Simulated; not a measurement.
# BiP (model cell, started as rocksalt type), mode at Γ of 162.4i cm⁻¹, pattern of space group no. 44: energy from the parent against largest atomic shift, fitted and tested on a withheld row

System: BiP (model cell, started as rocksalt type), mode at Γ of 162.4i cm⁻¹, pattern of space group no. 44, 1 Bi and 1 P in the cell. Cell as run: a = 4.078, b = 4.078, c = 4.078 Å, angles 60.0, 60.0, 60.0°, 2 atoms. From the study “BiP (model cell, started as rocksalt type): following an unstable mode”.

Method: DFT PBEsol, scalar-relativistic, plane waves, norm-conserving pseudopotentials. Settings shared by all rows: cutoff 897.976 eV, Methfessel-Paxton occupations, smearing width 0.2 eV. Each path keeps the symmetry of its pattern, so a lower phase may lie along a pattern not tried. Spin-orbit coupling is left out, which can matter for the heavy elements here. A phonon run warned that its eigensolver left some bands unconverged in a pass. The starting cell was built on a prototype and not taken from a measurement, so the phase need not exist.

Results; the value marked ? is withheld:

```tsv
largest atomic shift (Å)	energy from the parent (meV/atom)
0	0.00
0.04	-1.34
0.08	-4.79
0.14	-10.85
0.22	?
0.32	8.62
```

Q: What energy from the parent should the row at largest atomic shift = 0.22 Å hold? Fit a suitable law to the other rows.

**Law.** Measured from the parent, where it is zero, the energy is expanded in even powers of the amplitude, as for a mode whose two signs are alike. In symbols, E = c2 u² + c4 u⁴ + c6 u⁶, with energy from the parent in meV/atom.

**Fit.** Least squares on 4 rows gives c2 = -853.649, c4 = 16768.2 and c6 = -74313.6.

```tsv
largest atomic shift (Å)	computed	fit	computed − fit
0.04	-1.34	-1.323	-0.017
0.08	-4.79	-4.796	0.006
0.14	-10.85	-10.849	-0.001
0.32	8.62	8.620	0.000
```

The quadratic term is negative, so the parent is unstable along this mode; the fit's minimum lies at u = 0.18 Å, 12.6 meV/atom down.

**Prediction.** At largest atomic shift = 0.22 Å the law predicts -10.462 meV/atom. The computed value is -12.76 meV/atom, 2.298 below the prediction (22.0 % of it). The row lies between fitted rows, so this is an interpolation.

So the prediction fails: the law follows the fitted rows but not this one.

Measured cost of this study's runs, whether or not they are used above (PBEsol, BiP, 2 atoms, cutoff 898 eV), all on 4 threads of Intel Xeon Platinum 8375C at 2.90GHz (Ice Lake), shared host:

| run | k-mesh | q-mesh | runs | wall time |
| --- | --- | --- | --- | --- |
| SCF | 6×6×6 | – | 1 | 1.8 s |
| cell relaxation | 12×12×12 | – | 5 | 3.3 to 54 s each |
| DFPT phonons | 12×12×12 | – | 1 | 16 s |
| DFPT phonons | 12×12×12 | 4×4×4 | 1 | 11 min |
| SCF | 12×12×12 | – | 21 | 1.8 to 24 s each |
| cell relaxation | 10×10×10 | – | 1 | 20 s |
| DFPT phonons | 10×10×10 | – | 1 | 44 s |
| cell relaxation | 9×9×9 | – | 1 | 13 s |
| DFPT phonons and Raman tensors | 9×9×9 | – | 1 | 8.3 min |

[Logs are printed without paths, hosts, clocks, repeated set-up lines and the standing remarks that a program may print on its own settings, such as how far it seeks lower states.]

[Hosts, paths, dates, database ids (printed as entryN), source tags and the programs' standing remarks are cut or masked in the printed files.]
